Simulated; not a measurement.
The system is Ca(100).

The cell holds 13 atoms: 13 Ca. Cell: a = 3.946 Å, b = 3.946 Å, c = 51.480 Å, α = 90.0°, β = 90.0°, γ = 90.0°. Vacuum lies along c.

```
Ca
1.0
     3.94566    0.00000    0.00000
     0.00000    3.94566    0.00000
     0.00000    0.00000   51.48000
Ca
13
Direct
  0.00000 0.00000 0.17993
  0.50000 0.50000 0.23144
  0.00000 0.00000 0.28433
  0.50000 0.50000 0.33741
  0.00000 0.00000 0.39161
  0.50000 0.50000 0.44580
  0.00000 0.00000 0.50000
  0.50000 0.50000 0.55420
  0.00000 0.00000 0.60839
  0.50000 0.50000 0.66259
  0.00000 0.00000 0.71567
  0.50000 0.50000 0.76856
  0.00000 0.00000 0.82007
```

Method: plane-wave DFT, PBE, built-in PAW. Settings: cutoff 420 eV, 10×10×1 k-mesh, Fermi-Dirac occupations, smearing width 0.05 eV, surface Ca(100), 13 layers. The in-plane lattice is held at a typed value, so part of the relaxation answers the strain against the functional's own lattice constant. Image-potential states are missing at this level, since the potential falls off too fast in the vacuum.

Shares of the projected weight; 13 atomic layers.

**Question.** What does the calculation give for the electronic bands?

An even count of 130 valence electrons could fill 65 bands, but bands overlap in energy here, so the system is a metal. Of the bands kept, 9 cross the Fermi level on this path.

Electronic bands along the path, in eV, zero at the Fermi level:

```tsv
point	band 62	band 63	band 64	band 65	band 66	band 67	band 68	band 69
Γ	-1.47	-1.09	-0.75	-0.52	0.52	0.52	0.57	0.58
halfway	-0.94	-0.57	-0.25	-0.02	0.27	0.30	0.36	0.43
X	-1.11	-1.03	-0.97	-0.93	-0.16	-0.10	-0.07	0.09
halfway	-0.58	-0.44	-0.40	-0.29	-0.07	0.05	0.05	0.22
M	0.03	0.13	0.16	0.20	0.52	0.52	0.52	0.52
halfway	-0.48	-0.18	0.05	0.18	0.63	0.63	0.67	0.70
Γ	-1.47	-1.09	-0.75	-0.52	0.52	0.52	0.57	0.58
```

Of the projections kept (top two layers, bottom two layers, interior), the largest for each band there; the rest of the weight can lie on other orbitals:

```tsv
point	band 62	band 63	band 64	band 65	band 66	band 67	band 68	band 69
Γ	interior 0.56	interior 0.60	interior 0.74	interior 0.92	top two layers 0.43	top two layers 0.42	interior 1.00	interior 1.00
X	interior 0.68	interior 0.92	interior 0.36	interior 0.56	interior 0.66	interior 0.44	interior 0.96	interior 0.78
M	interior 0.58	interior 0.98	interior 0.54	interior 0.48	bottom two layers 0.49	bottom two layers 0.49	top two layers 0.49	top two layers 0.49
Γ	interior 0.56	interior 0.60	interior 0.74	interior 0.92	top two layers 0.43	top two layers 0.42	interior 1.00	interior 1.00
```

Wall times in the study that this comes from, which may hold more runs than are used here (PBE, Ca, 13 atoms, k-mesh 10×10×1, cutoff 420 eV), all on 4 threads of Arm Neoverse V2, shared host:

| run | wall time |
| --- | --- |
| relaxation of atoms | 2.2 min |
| SCF, bands and DOS | 3.9 min |

[Logs are printed without paths, hosts, clocks, repeated set-up lines and the standing remarks that a program may print on its own settings, such as how far it seeks lower states.]

[Hosts, paths, dates, database ids (printed as entryN), source tags and the programs' standing remarks are cut or masked in the printed files.]

[Maps of the electrostatic potential energy from the program leave out the sawtooth potential of an applied field or a dipole correction, so their vacuum need not be flat; planar profiles and work functions include it.]
